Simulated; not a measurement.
## ZrGeTe3 (built on the sites of a database entry of ZrPbO3): a soft mode frozen in

Wanted: the energy along a soft mode of ZrGeTe3 (built on the sites of a database entry of ZrPbO3) and the structure at the end.

Program: an electronic-structure code. Level of theory: DFT PBEsol, scalar-relativistic, plane waves, PAW. Results are calculated unless marked as measured.

The structure was built from a prototype and need not be the compound's stable phase.

## Step 1: The structure

The structure is cubic, space group Pm-3m (No. 221). The conventional cell has a = 5.495 Å, b = 5.495 Å, c = 5.495 Å, α = 90.00°, β = 90.00°, γ = 90.00°. Nearest to Zr lie 6 Te at 2.75 Å. Nearest to Ge lie 12 Te at 3.89 Å. Nearest to Te lie 2 Zr at 2.75 Å. Farther neighbours and most contacts between anions are not listed.

Structure file:

```cif
data_structure
_symmetry_space_group_name_H-M 'Pm-3m'
_symmetry_Int_Tables_number 221
_cell_length_a 5.4945
_cell_length_b 5.4945
_cell_length_c 5.4945
_cell_angle_alpha 90.000
_cell_angle_beta 90.000
_cell_angle_gamma 90.000
_cell_volume 165.88
loop_
_atom_site_label
_atom_site_type_symbol
_atom_site_symmetry_multiplicity
_atom_site_Wyckoff_symbol
_atom_site_fract_x
_atom_site_fract_y
_atom_site_fract_z
_atom_site_occupancy
Zr1 Zr 1 a 0.00000 0.00000 0.00000 1
Ge1 Ge 1 b 0.50000 0.50000 0.50000 1
Te1 Te 3 d 0.50000 0.00000 0.00000 1
```

## Step 2: Response at finite wavevector

The cell comes from relaxations at this level that are not shown. Stability and thermal properties need the whole zone. Linear response on a 2×2×2 q mesh gives force constants as far as a supercell of that size would.

input.yaml reads:

```yaml
crystal:
  lattice:
    - [5.4945053089, 0.0, 0.0]
    - [0.0, 5.4945053089, 0.0]
    - [0.0, 0.0, 5.4945053089]
  atoms:
    - { symbol: Zr, position: [0.0, 0.0, 0.0] }
    - { symbol: Ge, position: [0.5, 0.5, 0.5] }
    - { symbol: Te, position: [0.5, 0.0, 0.0] }
    - { symbol: Te, position: [0.0, 0.0, 0.5] }
    - { symbol: Te, position: [0.0, 0.5, 0.0] }
kpoints:
  mp_grid: { grid: [6, 6, 6] }
hamiltonian:
  xc: pbesol
scf:
  occupations: { method: methfessel_paxton, width: 0.15 }
output:
  eigenvalues: true
phonons:
  method: dfpt
  qmesh: [2, 2, 2]
  temperatures: { t_max: 1000, t_step: 50 }
  qpath:
    path:
      - [[0.0, 0.0, 0.0], [0.0, 0.5, 0.0], [0.5, 0.5, 0.0], [0.0, 0.0, 0.0], [0.5, 0.5, 0.5], [0.0, 0.5, 0.0]]
      - [[0.5, 0.5, 0.5], [0.5, 0.5, 0.0]]
    npoints: 10
```

On the command line:

```
$ dft run input.yaml --threads 8 --pin off --max-ram 14336MiB --backend cpu --events-out ev --progress --plain --runs-dir out
```

Numbers of over 12 decimals in the logs are rounded to 6 here.

Log:

```text
Engine: dft, aarch64-unknown-linux-gnu
Pseudopotentials: kind: paw
Pseudopotential: Zr, paw, valence charge 12, recommended cutoff 420 eV (normal), Zr.paw
Pseudopotential: Ge, paw, valence charge 14, recommended cutoff 420 eV (normal), Ge.paw
Pseudopotential: Te, paw, valence charge 16, recommended cutoff 420 eV (normal), Te.paw
Functional definition: PBEsol
  exchange = pbesol_x
  correlation = pbesol_c
Crystal: 5 atoms, lattice volume = 165.877 Å³
Basis set: ecut = 420 eV, 3239 PW (Γ), exchange–correlation on 80×80×80 points (8 copies of the dense FFT grid, shifted against one another)
Bands: 45, of which v1, the nominal top of the filled ones, is band 37 counted from 1 (36 counted from 0)
Symmetry: 48 space group operations
k-points: 20 of 216
Non-local potential: Zr, projectors of the file, l = 0: 3, l = 1: 2, l = 2: 2, l = 3: 2
Non-local potential: Ge, projectors of the file, l = 0: 2, l = 1: 2, l = 2: 3, l = 3: 1
Non-local potential: Te, projectors of the file, l = 0: 2, l = 1: 2, l = 2: 2, l = 3: 2
PAW form: soft (Blöchl's): semilocal exchange-correlation on the pseudo side does not see the compensation charge
PAW frozen core: Zr, regenerated for the run's functional, and the local potential with it (the file was generated under x = pbe(κ = 0.804, μ = 0.219515), c = pbe(β = 0.066725))
PAW frozen core: Ge, regenerated for the run's functional, and the local potential with it (the file was generated under x = pbe(κ = 0.804, μ = 0.219515), c = pbe(β = 0.066725))
PAW frozen core: Te, regenerated for the run's functional, and the local potential with it (the file was generated under x = pbe(κ = 0.804, μ = 0.219515), c = pbe(β = 0.066725))
PAW one-centre angular grid: Zr, 590 points (default); XC on 64 Gauss nodes
PAW one-centre angular grid: Ge, 590 points (default); XC on 64 Gauss nodes
PAW one-centre angular grid: Te, 590 points (default); XC on 64 Gauss nodes
Initial density: superposition of atomic densities (neutral atoms: chi_scale 0, normalization atom), corrected by the library's trained network
Initial wavefunctions: pseudopotential atomic-orbital guess
Functional: x = pbesol(κ = 0.804, μ = 0.123457), c = pbesol(β = 0.046)
SCF iter   1: F=—  HF=-29085.830716 eV  |F-HF|=—  |Δ(HF+E_count)|=         —  Δρ=2.47e-3  dr2=1.69e-2  ethr=1.77e-3  ⟨swp⟩=6.7  Hψ=3615  notcnv=0
preconditioner: auto → LDOS  [metal: Δε(μ)=0.018 eV  Ē_g=6.660 eV  σ=0.150 eV  W_gap=0.10  n_scr=32 (ndim 8)  ℏωp=14.7 eV  f_vac=0.017  D(μ)=6.69/eV (n_scr^D=56)  β→1.0]
SCF iter   2: F=—  HF=-29085.828067 eV  |F-HF|=—  |Δ(HF+E_count)|=   2.65e-3  S|Δr|=    0.00e0  Δρ=1.06e-3  dr2=2.40e-3  ethr=2.29e-5  ⟨swp⟩=2.0  Hψ=1803  notcnv=0
SCF iter   3: F=—  HF=-29085.827760 eV  |F-HF|=—  |Δ(HF+E_count)|=   3.07e-4  S|Δr|=    0.00e0  Δρ=4.84e-4  dr2=7.31e-4  ethr=3.24e-6  ⟨swp⟩=2.0  Hψ=1619  notcnv=0
SCF iter   4: F=—  HF=-29085.827496 eV  |F-HF|=—  |Δ(HF+E_count)|=   2.64e-4  S|Δr|=    0.00e0  Δρ=1.97e-4  dr2=7.02e-5  ethr=9.88e-7  ⟨swp⟩=2.0  Hψ=1148  notcnv=0  defer=1
SCF iter   5: F=—  HF=-29085.827480 eV  |F-HF|=—  |Δ(HF+E_count)|=   1.69e-5  S|Δr|=    0.00e0  Δρ=6.52e-5  dr2=1.26e-5  ethr=9.49e-8  ⟨swp⟩=2.0  Hψ=1619  notcnv=0
SCF iter   6: F=—  HF=-29085.827476 eV  |F-HF|=—  |Δ(HF+E_count)|=   3.77e-6  S|Δr|=    0.00e0  Δρ=2.00e-5  dr2=1.05e-6  ethr=1.71e-8  ⟨swp⟩=2.0  Hψ=1053  notcnv=0
SCF iter   7: F=—  HF=-29085.827477 eV  |F-HF|=—  |Δ(HF+E_count)|=   8.11e-7  S|Δr|=    0.00e0  Δρ=3.98e-6  dr2=4.29e-8  ethr=1.42e-9  ⟨swp⟩=2.0  Hψ=1606  notcnv=0
SCF iter   8: F=—  HF=-29085.827477 eV  |F-HF|=—  |Δ(HF+E_count)|=  2.33e-10  S|Δr|=    0.00e0  Δρ=7.18e-7  dr2=1.78e-9  ethr=5.80e-11  ⟨swp⟩=2.0  Hψ=1368  notcnv=0
SCF iter   9: F=—  HF=-29085.827477 eV  |F-HF|=—  |Δ(HF+E_count)|=    0.00e0  S|Δr|=    0.00e0  Δρ=1.10e-7  dr2=4.39e-11  ethr=2.40e-12  ⟨swp⟩=2.0  Hψ=1447  notcnv=0
SCF iter  10: F=-29085.827477 eV  HF=-29085.827477 eV  |F-HF|=7.28e-12  |Δ(HF+E_count)|=  1.46e-11  S|Δr|=    0.00e0  Δρ=1.27e-8  dr2=3.58e-13  ethr=1.00e-12  ⟨swp⟩=10.8  Hψ=4565  notcnv=0
SCF 1 converged in 10 iterations: F = -29085.827477 eV  dr2 = 3.58e-13
  greatest PAW one-centre occupation: 0.998 electrons in one spin orbital (limit 2), on the Ge atom at site 1 (counted from 0), in its partial waves of l = 2
Initial density: read from a saved state, or passed on in memory by an earlier SCF of this step, an earlier step, the calling program or the single point that the run made first
iter 1 solved again at ethr=3.21e-7 eV; its pass at ethr=3.10e-3 eV (dr2=2.38e-4 eV) is discarded
SCF iter   1: F=—  HF=-29085.827476 eV  |F-HF|=—  |Δ(HF+E_count)|=         —  Δρ=8.24e-7  dr2=7.66e-10  ethr=3.21e-7  ⟨swp⟩=3.2  Hψ=5739  notcnv=0
eigensolver tolerance schedule: the retry pair's looser diagonalisation over-reported the residual by 310354.49 of it (diagonalisation noise at an unbounded share of the residual, at the tolerance the schedule requests for it); recorded, not acted on — ethr = c·dr2/N_el stays at c = 1.0e-1
preconditioner: auto → LDOS  [metal: Δε(μ)=0.004 eV  Ē_g=6.656 eV  σ=0.150 eV  W_gap=0.02  n_scr=32 (ndim 8)  ℏωp=14.7 eV  f_vac=0.016  D(μ)=6.93/eV (n_scr^D=56)  β→1.0]
SCF iter   2: F=—  HF=-29085.827477 eV  |F-HF|=—  |Δ(HF+E_count)|=   6.26e-7  S|Δr|=    0.00e0  Δρ=9.71e-7  dr2=1.18e-9  ethr=1.03e-12  ⟨swp⟩=4.7  Hψ=3004  notcnv=0
SCF iter   3: F=—  HF=-29085.827477 eV  |F-HF|=—  |Δ(HF+E_count)|=  6.37e-10  S|Δr|=    0.00e0  Δρ=4.56e-7  dr2=2.31e-10  ethr=1.03e-12  ⟨swp⟩=3.0  Hψ=1742  notcnv=0
SCF iter   4: F=—  HF=-29085.827477 eV  |F-HF|=—  |Δ(HF+E_count)|=  2.91e-11  S|Δr|=    0.00e0  Δρ=3.20e-7  dr2=1.12e-10  ethr=1.00e-12  ⟨swp⟩=1.0  Hψ=900  notcnv=0
SCF iter   5: F=—  HF=-29085.827477 eV  |F-HF|=—  |Δ(HF+E_count)|=  2.91e-11  S|Δr|=    0.00e0  Δρ=2.03e-7  dr2=4.46e-11  ethr=1.00e-12  ⟨swp⟩=1.0  Hψ=900  notcnv=0
SCF iter   6: F=—  HF=-29085.827477 eV  |F-HF|=—  |Δ(HF+E_count)|=  7.28e-12  S|Δr|=    0.00e0  Δρ=1.54e-7  dr2=2.67e-11  ethr=1.00e-12  ⟨swp⟩=1.0  Hψ=900  notcnv=0
SCF iter   7: F=—  HF=-29085.827477 eV  |F-HF|=—  |Δ(HF+E_count)|=  1.46e-11  S|Δr|=    0.00e0  Δρ=1.16e-7  dr2=1.54e-11  ethr=1.00e-12  ⟨swp⟩=1.0  Hψ=900  notcnv=0
SCF iter   8: F=-29085.827477 eV  HF=-29085.827477 eV  |F-HF|=2.91e-11  |Δ(HF+E_count)|=  7.28e-12  S|Δr|=    0.00e0  Δρ=8.36e-8  dr2=8.22e-12  ethr=1.00e-12  ⟨swp⟩=2.8  Hψ=1752  notcnv=0
SCF 2 converged in 8 iterations: F = -29085.827477 eV  dr2 = 8.22e-12
phonons: the bands overlap, so this run is a metal and interpolates without the dipole-dipole term. If the crystal is really an insulator or semiconductor, its LO-TO splitting is missing
NSCF: frozen V_eff on 20 k-points
WARN: eigensolver did not converge (k=15): 1 band(s) unlocked after 20 sweeps at ethr=1.57e-12 eV (storage-precision floor; scheduled 1.00e-12 eV) (lowest unlocked band 44, counted from 0; max residual 5.09e-6 eV among the unlocked bands, 5.09e-6 eV over every band; other slots of this pass that fall short are told together in one closing line; warning suppressed until the next SCF loop or pass starts)
NSCF: frozen V_eff on 64 k-points
DFPT response loops at q = (0, 0, 0) (fractional): preconditioner auto → Kerker (q_TF=auto, 2.385 Å⁻¹) (partly filled bands, converged f_vac=0.016); β = 1.00, the filter's whole step (`scf.mixing.beta` (0.50) is not read by the response loops under this deck's `scf.mixing.preconditioner`; to damp them name `kerker` or `kerker_dos`, under which they read `scf.mixing.beta`, and type it under 1.00, their step now; both keys bind the ground state too); Broyden in place of MSR1
NSCF: frozen V_eff on 128 k-points
DFPT response loops at q = (0, 0, -0.5) (fractional): mixed as the last ones told, above
NSCF: frozen V_eff on 128 k-points
DFPT response loops at q = (0, -0.5, -0.5) (fractional): mixed as the last ones told, above
NSCF: frozen V_eff on 128 k-points
DFPT response loops at q = (-0.5, -0.5, -0.5) (fractional): mixed as the last ones told, above
SCF converged after 10 iterations
Stability not checked: this state was not tested for a lower state beside it, because cold or Methfessel-Paxton smearing, or corrected tetrahedra, fill the levels in a way that the test cannot read (fill_not_monotonic; see scf.lower_state_search)
Free energy (F): -29085.827477 eV
Harris-Foulkes:  -29085.827477 eV  (|F-HF|=7.28e-12)
Internal energy: -29085.818774 eV  (E = F + TS)
E sigma→0 (E₀):  -29085.825301 eV
Entropy (-TS):   -0.008702 eV (-1.740 meV/atom)
Fermi energy:    7.796015 eV
--- Per-component energies (eV) ---
  E_band       = -1165.390595
  E_kinetic    = 983.515294
  E_local      = -7562.502935  (includes V_loc(G=0)·N_el)
  E_nonlocal   = -428.053605
  E_hartree    = 3965.195928
  E_xc         = -602.800986
  E_vxc        = -563.734398  (∫ρ·V_xc dr)
  E_paw        = -18627.696012  (= ΣΔE_a)
  E_vpaw       = -1525.006476  (= ΣTr[D̂ρ^β])
  E_aug_tail   = -0.000316  (compensation charges beyond the density's cutoff)
  E_ewald      = -6815.684244
  E_core_change = 2.208102  (= ΣΔE_core)
  E_smearing   = -0.008702  (= −TS)
  E_closure    = 0.000000  (closes the sum)
  Σ components = -29085.827477   (vs F -29085.827477, Δ=0.00e0)
--- Band table (eV; the first three rows and the last of 20) ---
  k-point 0: bands = [... 33 lower, 6.8252, 7.1817, 7.1817, 7.1817, 7.7462, 7.7462, 7.7462, 9.4579, ... 4 higher]
  k-point 1: bands = [... 33 lower, 6.5899, 6.6683, 7.1406, 7.1406, 7.7592, 8.3844, 8.3844, 8.8020, ... 4 higher]
  k-point 2: bands = [... 33 lower, 6.1316, 6.3976, 7.2958, 7.2958, 7.7858, 7.9724, 8.4941, 8.4941, ... 4 higher]
  k-point 19: bands = [... 33 lower, 4.3182, 8.3320, 8.3320, 8.3320, 8.4503, 8.4503, 8.4503, 10.9905, ... 4 higher]
--- Phonons (Γ-DFPT): 4 representative perturbations + reference (Σ response iterations 12) ---
  ASR residual: 1.022e-4 → 0.000e0 eV/Å²; symmetrization residual: 2.427e-5 eV/Å²
  ASR residual per site (eV/Å²): 1.93e-5 1.69e-5 1.02e-4 1.02e-4 1.02e-4
  Γ frequencies (cm⁻¹): -117.98 -117.98 -117.98 -79.71 -79.71 -79.71 -52.22 -52.22 -52.22 0.00 0.00 0.00 215.55 215.55 215.55
--- Phonons (arbitrary-q DFPT): 4 irreducible q on the 2×2×2 mesh ---
  q = [0.0000, 0.0000, 0.0000] (star 1, of the zone-centre solve; hermiticity 3.88e-6, symmetrization 7.17e-12): -117.98 -117.98 -117.98 -79.71 -79.71 -79.71 -52.22 -52.22 -52.22 -0.00 0.00 0.00 215.55 215.55 215.55
  q = [0.0000, 0.0000, -0.5000] (star 3, 9 solved perturbations in 504 linear systems a pass and spin channel, the states on 64 of 216 k-point pairs; hermiticity 1.10e-6, symmetrization 1.87e-11): -113.47 -113.47 -89.44 -80.90 -70.49 -70.49 -46.34 -46.34 -27.91 10.16 10.16 173.75 184.69 219.10 219.10
  q = [0.0000, -0.5000, -0.5000] (star 3, 9 solved perturbations in 504 linear systems a pass and spin channel, the states on 64 of 216 k-point pairs; hermiticity 2.12e-6, symmetrization 3.71e-12): -122.40 -122.40 -102.92 -92.43 -52.86 -45.76 -45.76 -31.02 -31.02 55.47 161.05 164.79 164.79 194.02 222.06
  q = [-0.5000, -0.5000, -0.5000] (star 1, 4 solved perturbations in 184 linear systems a pass and spin channel, the states on 64 of 216 k-point pairs; hermiticity 1.89e-6, symmetrization 2.51e-11): -110.21 -110.21 -110.21 -91.91 -91.91 -91.91 62.08 62.08 62.08 155.53 155.53 155.53 156.00 156.00 204.12
  sum rule: each row above includes the acoustic sum rule's correction from the zone centre's row sums; it moved no ω² by more than (0.47 cm⁻¹)²
  mesh force constants: q→R imaginary residual 4.58e-18; ASR residual 1.022e-4 → 0.000e0 eV/Å²; symmetrization residual 8.882e-15 eV/Å²
  interpolated dispersion: 62 rows × 15 modes
  density of states and harmonic sums: on the 12×12×12 q-mesh, interpolated from the force constants of a 2×2×2 supercell (no non-analytic term)
  largest difference from the sums on the solved wave vectors: F 2.78e-1 eV, S 3.87e-4 and C_V 1.11e-4 eV/K
  zero-point energy: 0.058178 eV/cell   skipped modes (ω ≤ 0): 665, of them read as no rigid motion or as one in doubt: 662 (7.732e0 modes/cell left out, lowest -122.40 cm⁻¹)   left out of the sums: 5.16e-1 of the cell's modes: C_V's classical limit lies that fraction below 3 k_B per atom; for a crystal, a wire or a layer, F and S can be off by more, and a phonons.interpolated_qmesh denser along its periods is the remedy for the sampling
```

It took 2.6 min on 8 threads of Arm Neoverse V2, shared host; peak memory 1.8 GiB.

The column dr2 measures how far the density is from self-consistency, as an energy; F and HF (Harris–Foulkes) agree once it is small.

This step gave:

* volume per atom: 33.18 Å³
* gap on the k-mesh: 0 eV
* sum-rule residual before enforcement: 1.02e-4 eV/Å²
* lowest frequency on the path: -122.4 cm⁻¹
* point group: m-3m
* highest frequency on the path or at a solved wavevector: 222.1 cm⁻¹
* highest optical mode at the zone centre (no LO-TO term): 215.6 cm⁻¹
* lowest optical zone-centre mode: -118.0 cm⁻¹
* lowest mode on the q mesh (acoustic modes at Γ apart): -122.4 cm⁻¹

Frequencies (cm⁻¹) solved at each irreducible wavevector; negative means imaginary. Frequencies by wavevector, by row:

```csv
q in reciprocal lattice units,star,mode 1,mode 2,mode 3,mode 4,mode 13,mode 14,mode 15
0 0 0,1,-118,-118,-118,-79.7,215.6,215.6,215.6
0 0 -0.5,3,-113.5,-113.5,-89.4,-80.9,184.7,219.1,219.1
0 -0.5 -0.5,3,-122.4,-122.4,-102.9,-92.4,164.8,194,222.1
-0.5 -0.5 -0.5,1,-110.2,-110.2,-110.2,-91.9,156,156,204.1
```

Interpolated from a 2×2×2 q mesh. Phonon branches along the path, in cm⁻¹:

```csv
point,branch 1,branch 2,branch 3,branch 4,branch 12,branch 13,branch 14,branch 15
Γ,-118,-118,-118,-80,0,216,216,216
halfway,-116,-116,-105,-80,102,210,217,217
X,-114,-114,-89,-81,174,185,219,219
halfway,-118,-111,-104,-92,169,180,212,221
M,-122,-122,-103,-92,165,165,194,222
halfway,-118,-111,-107,-87,103,205,214,219
Γ,-118,-118,-118,-80,0,216,216,216
halfway,-114,-114,-104,-87,104,205,205,218
R,-110,-110,-110,-92,156,156,156,204
halfway,-112,-111,-111,-91,165,176,205,217
X,-114,-114,-89,-81,174,185,219,219
jump to R,-110,-110,-110,-92,156,156,156,204
halfway,-116,-116,-102,-98,160,160,187,214
M,-122,-122,-103,-92,165,165,194,222
```

Symmetry leaves 4 wavevectors to solve. The lowest mode among them, the acoustic zeros apart, lies at q = (0, -0.5, -0.5) and is imaginary, 122.4i cm⁻¹, so the energy falls along it.

## Step 3: The mode frozen in, largest atomic shift 0 Å

The mode followed lies at q = (0, -0.5, -0.5) with frequency 122.4i cm⁻¹ and is 2-fold degenerate, the softest among the wavevectors solved. At small amplitude the distorted cell has space group no. 65 by a symmetry search on the positions. The undistorted cell that holds it gives the zero of energy on the same k mesh.

System of this step: ZrGeTe3 (built on the sites of a database entry of ZrPbO3). The structure is cubic, space group Pm-3m (No. 221). The conventional cell has a = 5.495 Å, b = 5.495 Å, c = 5.495 Å, α = 90.00°, β = 90.00°, γ = 90.00°. Nearest to Zr lie 6 Te at 2.75 Å. Nearest to Ge lie 12 Te at 3.89 Å. Nearest to Te lie 2 Zr at 2.75 Å. Te has 2 Zr at 2.75 Å nearest. Farther neighbours and most contacts between anions are not listed.

input.yaml reads:

```yaml
crystal:
  lattice:
    - [-5.4945053089, 0.0, 0.0]
    - [0.0, -5.4945053089, -5.4945053089]
    - [0.0, -5.4945053089, 5.4945053089]
  atoms:
    - { symbol: Zr, position: [1.0, 1.0, 0.0] }
    - { symbol: Zr, position: [1.0, 0.5, 0.5] }
    - { symbol: Ge, position: [0.5, 0.0, 0.5] }
    - { symbol: Ge, position: [0.5, 0.5, 0.0] }
    - { symbol: Te, position: [0.5, 0.5, 0.5] }
    - { symbol: Te, position: [0.5, 0.0, 0.0] }
    - { symbol: Te, position: [0.0, 0.25, 0.75] }
    - { symbol: Te, position: [0.0, 0.75, 0.25] }
    - { symbol: Te, position: [1.0, 0.75, 0.75] }
    - { symbol: Te, position: [1.0, 0.25, 0.25] }
kpoints:
  mp_grid: { grid: [6, 4, 4] }
hamiltonian:
  xc: pbesol
scf:
  occupations: { method: methfessel_paxton, width: 0.15 }
output:
  forces: true
  stress: true
  eigenvalues: true
```

Log:

```text
[...]
Crystal: 10 atoms, lattice volume = 331.754 Å³
Basis set: ecut = 420 eV, 6455 PW (Γ), exchange–correlation on 80×108×108 points (8 copies of the dense FFT grid, shifted against one another)
Bands: 89, of which v1, the nominal top of the filled ones, is band 74 counted from 1 (73 counted from 0)
Symmetry: 32 space group operations
[...]
k-points: 24 of 96
[...]
k-point 0: bands = [... 70 lower, 7.1803, 7.1803, 7.1812, 7.5469, 7.7393, 7.7397, 7.7397, 8.2648, ... 11 higher]
  k-point 1: bands = [... 70 lower, 6.8198, 6.8847, 6.9175, 7.7731, 7.8359, 8.1115, 8.2885, 8.3065, ... 11 higher]
  k-point 2: bands = [... 70 lower, 6.5311, 6.5311, 7.2161, 7.2161, 8.0115, 8.0115, 8.2132, 8.2132, ... 11 higher]
  k-point 23: bands = [... 70 lower, 5.6223, 5.6223, 7.5461, 7.5461, 8.2784, 8.2784, 9.1118, 9.1118, ... 11 higher]
[key lines of the parts left out:]
SCF converged after 7 iterations
Free energy (F): -58171.690226 eV
Fermi energy:    7.807294 eV
P = ⅓ Tr σ = -0.0364 GPa (-0.364 kbar)
```

Wall time 5.8 s (8 threads); peak memory 1.7 GiB.

This step gave:

| Quantity | Value |
| --- | --- |
| pressure | -0.03644 GPa |
| energy from the undistorted cell | 0 meV/atom |

The run ends at a pressure of -0.04 GPa.

## Step 4: The mode frozen in, largest atomic shift 0.6 Å

The atoms are moved along the unstable eigenvector, the largest shift by 0.6 Å, with the cell fixed.

input.yaml reads:

```yaml
crystal:
  lattice:
    - [-5.4945053089, 0.0, 0.0]
    - [0.0, -5.4945053089, -5.4945053089]
    - [0.0, -5.4945053089, 5.4945053089]
  atoms:
    - { symbol: Zr, position: [1.0, 0.9930927494, 0.0069072506] }
    - { symbol: Zr, position: [1.0, 0.5069072506, 0.4930927494] }
    - { symbol: Ge, position: [0.5, 0.0546000018, 0.5546000018] }
    - { symbol: Ge, position: [0.5, 0.4453999982, -0.0546000018] }
    - { symbol: Te, position: [0.5, 0.4773130945, 0.5226869055] }
    - { symbol: Te, position: [0.5, 0.0226869055, -0.0226869055] }
    - { symbol: Te, position: [0.0, 0.25, 0.75] }
    - { symbol: Te, position: [0.0, 0.75, 0.25] }
    - { symbol: Te, position: [1.0, 0.75, 0.75] }
    - { symbol: Te, position: [1.0, 0.25, 0.25] }
kpoints:
  mp_grid: { grid: [6, 4, 4] }
hamiltonian:
  xc: pbesol
scf:
  occupations: { method: methfessel_paxton, width: 0.15 }
output:
  forces: true
  stress: true
  eigenvalues: true
```

Log:

```text
[...]
Crystal: 10 atoms, lattice volume = 331.754 Å³
Basis set: ecut = 420 eV, 6455 PW (Γ), exchange–correlation on 80×108×108 points (8 copies of the dense FFT grid, shifted against one another)
Bands: 89, of which v1, the nominal top of the filled ones, is band 74 counted from 1 (73 counted from 0)
Symmetry: 8 space group operations
[...]
k-points: 28 of 96
[...]
k-point 0: bands = [... 70 lower, 7.1769, 7.2397, 7.2499, 7.3452, 7.7800, 7.9635, 7.9829, 8.2917, ... 11 higher]
  k-point 1: bands = [... 70 lower, 6.7624, 6.8427, 6.9906, 7.7720, 7.8024, 8.1562, 8.3706, 8.4504, ... 11 higher]
  k-point 2: bands = [... 70 lower, 6.3930, 6.6689, 7.0905, 7.3270, 8.0887, 8.2787, 8.2883, 8.6488, ... 11 higher]
  k-point 27: bands = [... 70 lower, 5.6329, 5.7504, 7.3512, 7.8679, 8.0484, 8.8343, 8.8515, 9.0127, ... 11 higher]
[key lines of the parts left out:]
SCF converged after 7 iterations
Free energy (F): -58173.193276 eV
Fermi energy:    7.879058 eV
P = ⅓ Tr σ = 0.4762 GPa (4.762 kbar)
```

It took 6.4 s on 8 threads; peak memory 1.8 GiB.

This step gave:

- pressure: 0.4762 GPa
- energy from the undistorted cell: -150.6 meV/atom

The energy, extrapolated to zero smearing, is -150.64 meV/atom against the undistorted cell.

The run ends at a pressure of 0.48 GPa, with forces up to 1.5 eV/Å.

(Part 1 of 2 ends here.)

[Logs are printed without paths, hosts, clocks, repeated set-up lines and the standing remarks that a program may print on its own settings, such as how far it seeks lower states.]

[Hosts, paths, dates, database ids (printed as entryN), source tags and the programs' standing remarks are cut or masked in the printed files.]
